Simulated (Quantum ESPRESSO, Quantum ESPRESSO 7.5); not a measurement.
# Si/GaP(110) interfaces, stepped through the in-plane cubic lattice constant

What law, if any, do the results for Si/GaP(110) interfaces follow against the in-plane cubic lattice constant?

Main program and level: Quantum ESPRESSO 7.5; plane-wave DFT, LDA, GBRV ultrasoft pseudopotentials.

## Step 1: Set-up

Symmetry: Imma, No. 74, orthorhombic system. Conventional cell: a = 3.770 Å, b = 3.823 Å, c = 5.332 Å, α = 90.00°, β = 90.00°, γ = 90.00°. Si has 4 Si at 2.31 to 2.33 Å nearest.

Set-up: Each bulk cell keeps the common in-plane lattice and relaxes along the normal and in its atoms; the superlattice is stacked from these relaxed cells and held, so that both halves are the crystals whose edges are computed. Edges are hung on the mean electrostatic potential over one period in the middle of each half. Fermi-Dirac smearing of 0.002 Ry; edges are taken by band count, which loses its meaning where this level closes a crystal's gap.

Members 5.366, 5.383, 5.4 and 5.417 took the same steps and show in the table alone.

## Step 2: Variable-cell relaxation, 5.332 Å

What the set-up leaves free in this member is relaxed.

m0.first.relax.in reads:

```
&control
  prefix = 'm0.first.relax'
  outdir = './out'
  pseudo_dir = './pseudo'
  nstep = 70
  forc_conv_thr = 0.0004
  calculation = 'vc-relax'
/
&system
  ibrav = 0
  nat = 4
  ntyp = 1
  ecutwfc = 48
  ecutrho = 240
  occupations = 'smearing'
  smearing = 'fd'
  degauss = 0.002
/
&electrons
  conv_thr = 1e-09
  mixing_beta = 0.4
  electron_maxstep = 120
/
&ions
/
&cell
  cell_dofree = 'z'
  press_conv_thr = 0.4
/
ATOMIC_SPECIES
  Si  28.0850  si_lda_v1.uspp.F.UPF
CELL_PARAMETERS angstrom
  5.33200000000000 0.00000000000000 0.00000000000000
  0.00000000000000 3.77029335728667 0.00000000000000
  0.00000000000000 0.00000000000000 3.82270043495296
ATOMIC_POSITIONS crystal
  Si  0.000000000000 0.000000000000 0.000000000000
  Si  0.250000000000 0.500000000000 0.000000000000
  Si  0.500000000000 0.500000000000 0.500000000000
  Si  0.750000000000 0.000000000000 0.500000000000
K_POINTS automatic
  3 4 4 0 0 0
```

Command:

```console
> OMP_NUM_THREADS=1 mpirun -n 4 pw.x -nk 2 -in m0.first.relax.in > m0.first.relax.out
```

The log of the run:

```text
Program PWSCF v.7.5 starts
[citation notice left out]

     Parallel version (MPI & OpenMP), running on       4 processor cores
     Number of MPI processes:                 4
     Threads/MPI process:                     1

     MPI processes distributed on     1 nodes
[...]
Current dimensions of program PWSCF are:
     Max number of different atomic species (ntypx) = 10
     Max number of k-points (npk) =  40000
     Max angular momentum in pseudopotentials (lmaxx) =  4
     Found identity + ( -0.5000 -0.5000 -0.5000) symmetry
     This is a supercell, fractional translations are disabled
     Message from routine setup:
     using ibrav=0 with symmetry is DISCOURAGED, use correct ibrav instead

     K-points division:     npool     =       2
     R & G space division:  proc/nbgrp/npool/nimage =       2
     Subspace diagonalization in iterative solution of the eigenvalue problem:
     a serial algorithm will be used

     Parallelization info
     --------------------
     sticks:   dense  smooth     PW     G-vecs:    dense   smooth      PW
     Min         687     551    164                16302    11662    1912
     Max         688     552    165                16303    11663    1913
     Sum        1375    1103    329                32605    23325    3825

     Using Slab Decomposition

     bravais-lattice index     =            0
     lattice parameter (alat)  =      10.0760  a.u.
     unit-cell volume          =     518.5996 (a.u.)^3
     number of atoms/cell      =            4
     number of atomic types    =            1
     number of electrons       =        16.00
     number of Kohn-Sham states=           12
     kinetic-energy cutoff     =      48.0000  Ry
     charge density cutoff     =     240.0000  Ry
     scf convergence threshold =      1.0E-09
     mixing beta               =       0.4000
     number of iterations used =            8  plain     mixing
     energy convergence thresh.=      1.0E-04
     force convergence thresh. =      4.0E-04
     press convergence thresh. =      4.0E-01
     Exchange-correlation= SLA  PZ   NOGX NOGC
                           (   1   1   0   0   0   0   0)
     nstep                     =           70

     celldm(1)=  10.076020  celldm(2)=   0.000000  celldm(3)=   0.000000
     celldm(4)=   0.000000  celldm(5)=   0.000000  celldm(6)=   0.000000

     crystal axes: (cart. coord. in units of alat)
               a(1) = (   1.000000   0.000000   0.000000 )
               a(2) = (   0.000000   0.707107   0.000000 )
               a(3) = (   0.000000   0.000000   0.716936 )

     reciprocal axes: (cart. coord. in units 2 pi/alat)
               b(1) = (  1.000000  0.000000  0.000000 )
               b(2) = (  0.000000  1.414214  0.000000 )
               b(3) = (  0.000000  0.000000  1.394825 )

     PseudoPot. # 1 for Si read from file:
     ./pseudo/si_lda_v1.uspp.F.UPF
     Pseudo is Ultrasoft + core correction, Zval =  4.0
     Generated by new atomic code, or converted to UPF format
     Using radial grid of  899 points,  6 beta functions with:
                l(1) =   0
                l(2) =   0
                l(3) =   1
                l(4) =   1
                l(5) =   2
                l(6) =   2
     Q(r) pseudized with  8 coefficients,  rinner =    0.900   0.900   0.900
                                                       0.900   0.900

     atomic species   valence    mass     pseudopotential
     Si                4.00    28.08500     Si( 1.00)

      4 Sym. Ops. (no inversion) found

   Cartesian axes

     site n.     atom                  positions (alat units)
         1        Si     tau(   1) = (   0.0000000   0.0000000   0.0000000  )
         2        Si     tau(   2) = (   0.2500000   0.3535534   0.0000000  )
         3        Si     tau(   3) = (   0.5000000   0.3535534   0.3584678  )
         4        Si     tau(   4) = (   0.7500000   0.0000000   0.3584678  )

     number of k points=    18  Fermi-Dirac smearing, width (Ry)=  0.0020
                       cart. coord. in units 2pi/alat
        k(    1) = (   0.0000000   0.0000000   0.0000000), wk =   0.0416667
        k(    2) = (   0.0000000   0.0000000   0.3487064), wk =   0.0833333
        k(    3) = (   0.0000000   0.0000000  -0.6974127), wk =   0.0416667
        k(    4) = (   0.0000000   0.3535534   0.0000000), wk =   0.0833333
        k(    5) = (   0.0000000   0.3535534   0.3487064), wk =   0.1666667
        k(    6) = (   0.0000000   0.3535534  -0.6974127), wk =   0.0833333
        k(    7) = (   0.0000000  -0.7071068   0.0000000), wk =   0.0416667
        k(    8) = (   0.0000000  -0.7071068   0.3487064), wk =   0.0833333
        k(    9) = (   0.0000000  -0.7071068  -0.6974127), wk =   0.0416667
        k(   10) = (   0.3333333   0.0000000   0.0000000), wk =   0.0833333
[...]
k(   18) = (   0.3333333  -0.7071068  -0.6974127), wk =   0.0833333

     Dense  grid:    32605 G-vectors     FFT dimensions: (  50,  36,  36)

     Smooth grid:    23325 G-vectors     FFT dimensions: (  45,  32,  32)

     Estimated max dynamical RAM per process >      40.78 MB

     Estimated total dynamical RAM >     155.17 MB

     Initial potential from superposition of free atoms

     starting charge      15.9976, renormalised to      16.0000
     Starting wfcs are   16 randomized atomic wfcs

     total cpu time spent up to now is        0.5 secs

     per-process dynamical memory:    18.8 Mb

     Self-consistent Calculation

     iteration #  1     ecut=    48.00 Ry     beta= 0.40
     Davidson diagonalization with overlap
     ethr =  1.00E-02,  avg # of iterations =  3.2

     Threshold (ethr) on eigenvalues was too large:
     Diagonalizing with lowered threshold

     Davidson diagonalization with overlap
     ethr =  7.50E-04,  avg # of iterations =  1.3

     total cpu time spent up to now is        1.1 secs

     total energy              =     -38.51574918 Ry
     estimated scf accuracy    <       0.12781580 Ry

     iteration #  2     ecut=    48.00 Ry     beta= 0.40
[...]
total energy              =     -38.50676470 Ry
     estimated scf accuracy    <       0.03396854 Ry

     iteration #  3     ecut=    48.00 Ry     beta= 0.40
[...]
total energy              =     -38.50951150 Ry
     estimated scf accuracy    <       0.00064884 Ry

     iteration #  4     ecut=    48.00 Ry     beta= 0.40
[...]
total energy              =     -38.50978287 Ry
[...]
0.000000000   3.770293357   0.000000000
   0.000000000   0.000000000   3.847655513

ATOMIC_POSITIONS (crystal)
Si              -0.0012622817        0.0000000000        0.0000000000
Si               0.2512622830        0.5000000000        0.0000000000
Si               0.4987377112        0.5000000000        0.5000000000
Si               0.7512622875        0.0000000000        0.5000000000

[...]
NEW-OLD atomic charge density approx. for the potential
     New effective cutoffs (rho, wfc):  239.92   47.98

     total cpu time spent up to now is        5.3 secs

     per-process dynamical memory:    46.1 Mb

     Self-consistent Calculation

     iteration #  1     ecut=    48.00 Ry     beta= 0.40
     Davidson diagonalization with overlap
     ethr =  1.00E-06,  avg # of iterations =  3.2

     Threshold (ethr) on eigenvalues was too large:
     Diagonalizing with lowered threshold

     Davidson diagonalization with overlap
     ethr =  4.47E-08,  avg # of iterations =  2.8

     total cpu time spent up to now is        5.8 secs

     total energy              =     -38.51023675 Ry
     estimated scf accuracy    <       0.00000661 Ry

[...]
iteration #  6     ecut=    48.00 Ry     beta= 0.40
[...]
End of self-consistent calculation

[...]
the Fermi energy is     6.5921 ev

!    total energy              =     -38.51023698 Ry
     estimated scf accuracy    <          3.7E-12 Ry
     smearing contrib. (-TS)   =      -0.00000975 Ry
     internal energy E=F+TS    =     -38.51022723 Ry

     The total energy is F=E-TS. E is the sum of the following terms:
     one-electron contribution =      10.62355965 Ry
     hartree contribution      =       2.18461289 Ry
     xc contribution           =     -17.33304707 Ry
     ewald contribution        =     -33.98535270 Ry

     convergence has been achieved in   6 iterations

     Forces acting on atoms (cartesian axes, Ry/au):

     atom    1 type  1   force =    -0.00116556    0.00000000    0.00000000
     atom    2 type  1   force =     0.00116556    0.00000000    0.00000000
     atom    3 type  1   force =    -0.00116554    0.00000000    0.00000000
     atom    4 type  1   force =     0.00116554    0.00000000    0.00000000

     Total force =     0.002331     Total SCF correction =     0.000001

     Computing stress (Cartesian axis) and pressure

          total   stress  (Ry/bohr**3)                   (kbar)     P=       20.48
   0.00010418   0.00000000   0.00000000           15.32        0.00        0.00
   0.00000000   0.00027182   0.00000000            0.00       39.99        0.00
   0.00000000   0.00000000   0.00004170            0.00        0.00        6.13

     Energy error            =      1.9E-04 Ry
     Gradient error          =      1.2E-03 Ry/Bohr
     Cell gradient error     =      6.1E+00 kbar

     number of scf cycles    =   3
     number of bfgs steps    =   2

     enthalpy           old  =     -38.5100467589 Ry
     enthalpy           new  =     -38.5102369818 Ry

     CASE: enthalpy          _new < enthalpy          _old

     new trust radius        =       0.0155017264 bohr
     new conv_thr            =            1.9E-11 Ry

     new unit-cell volume =    523.75589 a.u.^3 (    77.61262 Ang^3 )
     density =      2.40354 g/cm^3

CELL_PARAMETERS (angstrom)
   5.332000000   0.000000000   0.000000000
   0.000000000   3.770293357   0.000000000
   0.000000000   0.000000000   3.860708720

ATOMIC_POSITIONS (crystal)
Si              -0.0017431935        0.0000000000        0.0000000000
Si               0.2517431958        0.5000000000        0.0000000000
Si               0.4982568004        0.5000000000        0.5000000000
Si               0.7517431973        0.0000000000        0.5000000000

[...]
NEW-OLD atomic charge density approx. for the potential
     New effective cutoffs (rho, wfc):  239.92   47.98

     total cpu time spent up to now is        7.6 secs

     per-process dynamical memory:    46.1 Mb

[...]
!    total energy              =     -38.51028694 Ry
[...]
Total force =     0.000376     Total SCF correction =     0.000001
[...]
number of bfgs steps    =   3
[...]
new trust radius        =       0.0009792056 bohr
[...]
!    total energy              =     -38.51028725 Ry
[...]
Total force =     0.000176     Total SCF correction =     0.000001
[...]
Self-consistent Calculation

     iteration #  1     ecut=    48.00 Ry     beta= 0.40
     Davidson diagonalization with overlap
     c_bands:  1 eigenvalues not converged
     ethr =  1.00E-06,  avg # of iterations = 14.4

     total cpu time spent up to now is       12.9 secs

     total energy              =     -38.51634234 Ry
     estimated scf accuracy    <       0.12807065 Ry

[...]
iteration # 13     ecut=    48.00 Ry     beta= 0.40
[...]
End of self-consistent calculation

          k = 0.0000 0.0000 0.0000 (  2933 PWs)   bands (ev):

    -5.8321  -1.5702  -1.4825   3.1937   3.5147   6.2121   6.3997   6.4436
     6.6447   7.0090   8.7693   8.8012

          k = 0.0000 0.0000 0.3452 (  2934 PWs)   bands (ev):

    -5.2956  -2.0480  -0.9016   1.8318   3.5688   3.9391   4.6350   6.1164
     7.5052   9.5395   9.5915   9.7876

          k = 0.0000 0.0000-0.6904 (  2924 PWs)   bands (ev):

    -3.7942  -3.7942   0.8177   0.8177   2.4683   2.4683   5.0397   5.0397
     8.7847   8.7847  11.2321  11.2321

          k = 0.0000 0.3536 0.0000 (  2946 PWs)   bands (ev):

    -5.2650  -1.8854  -0.9614   1.9139   3.6468   3.7149   4.7458   5.9168
     7.1717   9.2017   9.3515   9.6826

          k = 0.0000 0.3536 0.3452 (  2932 PWs)   bands (ev):

    -4.7278  -1.4513  -1.3160   2.3105   2.3652   2.7955   4.4095   4.4334
     7.3975   9.3708  10.3025  10.6285

          k = 0.0000 0.3536-0.6904 (  2942 PWs)   bands (ev):

    -3.2210  -3.2210   0.3499   0.3499   2.8895   2.8895   3.4858   3.4858
     8.2585   8.2585   8.9694   8.9694

[...]
the Fermi energy is     6.5467 ev

!    total energy              =     -38.51028795 Ry
     estimated scf accuracy    <          3.3E-12 Ry
     smearing contrib. (-TS)   =      -0.00002148 Ry
     internal energy E=F+TS    =     -38.51026647 Ry

     The total energy is F=E-TS. E is the sum of the following terms:
     one-electron contribution =      10.56884406 Ry
     hartree contribution      =       2.18994546 Ry
     xc contribution           =     -17.32355356 Ry
     ewald contribution        =     -33.94550243 Ry

     convergence has been achieved in  13 iterations

     Forces acting on atoms (cartesian axes, Ry/au):

     atom    1 type  1   force =     0.00008762    0.00000000    0.00000000
     atom    2 type  1   force =    -0.00008763    0.00000000    0.00000000
     atom    3 type  1   force =     0.00008762    0.00000000    0.00000000
     atom    4 type  1   force =    -0.00008761    0.00000000    0.00000000

     Total force =     0.000175     Total SCF correction =     0.000001

     Computing stress (Cartesian axis) and pressure

          total   stress  (Ry/bohr**3)                   (kbar)     P=       16.59
   0.00008485   0.00000000   0.00000000           12.48        0.00        0.00
   0.00000000   0.00025244   0.00000000            0.00       37.14        0.00
   0.00000000   0.00000000   0.00000098            0.00        0.00        0.14

[...]
=------------------------------------------------------------------------------=
   JOB DONE.
=------------------------------------------------------------------------------=
```

Run time: 18 s. Hardware: 4 MPI ranks of Arm Neoverse V1, shared host; peak memory 0.31 GiB; 69 s of CPU time.

Relaxation path:

```csv
step,energy less that of the first step (eV),largest force (eV/Å),volume (Å³)
1,0.0000,0.1521,76.85
2,-0.0032,0.0903,77.05
3,-0.0058,0.0300,77.35
4,-0.0065,0.0048,77.61
5,-0.0065,0.0023,77.63
6,-0.0065,0.0023,77.63
```

```csv
cell as run,before,after,change
a (Å),5.332,5.332,+0.0 %
b (Å),3.770,3.770,-0.0 %
c (Å),3.823,3.862,+1.0 %
volume (Å³/atom),19.21,19.41,+1.0 %
```

The relaxed structure:

```xyz
4
Lattice="5.3320 0.0000 0.0000 0.0000 3.7703 0.0000 0.0000 0.0000 3.8615" Properties=species:S:1:pos:R:3 pbc="T T T"
Si   -0.0093    0.0000    0.0000
Si    1.3423    1.8851    0.0000
Si    2.6567    1.8851    1.9308
Si    4.0083    0.0000    1.9308
```

 The last row is no step: it is a fresh SCF in the final cell with a new plane-wave basis, -0 meV from the row before.

Numbers from this step:

- free energy: -523.9592 eV
- energy at zero smearing: -523.9590 eV
- Fermi energy: 6.547 eV

(Continued in part 2 of 10.)

[Logs are printed without paths, hosts, clocks, repeated set-up lines and the standing remarks that a program may print on its own settings, such as how far it seeks lower states.]

[Hosts, paths, dates, database ids (printed as entryN), source tags and the programs' standing remarks are cut or masked in the printed files.]

[Maps of the electrostatic potential energy from the unnamed code leave out the sawtooth potential of an applied field or a dipole correction, so their vacuum need not be flat; planar profiles and work functions include it.]
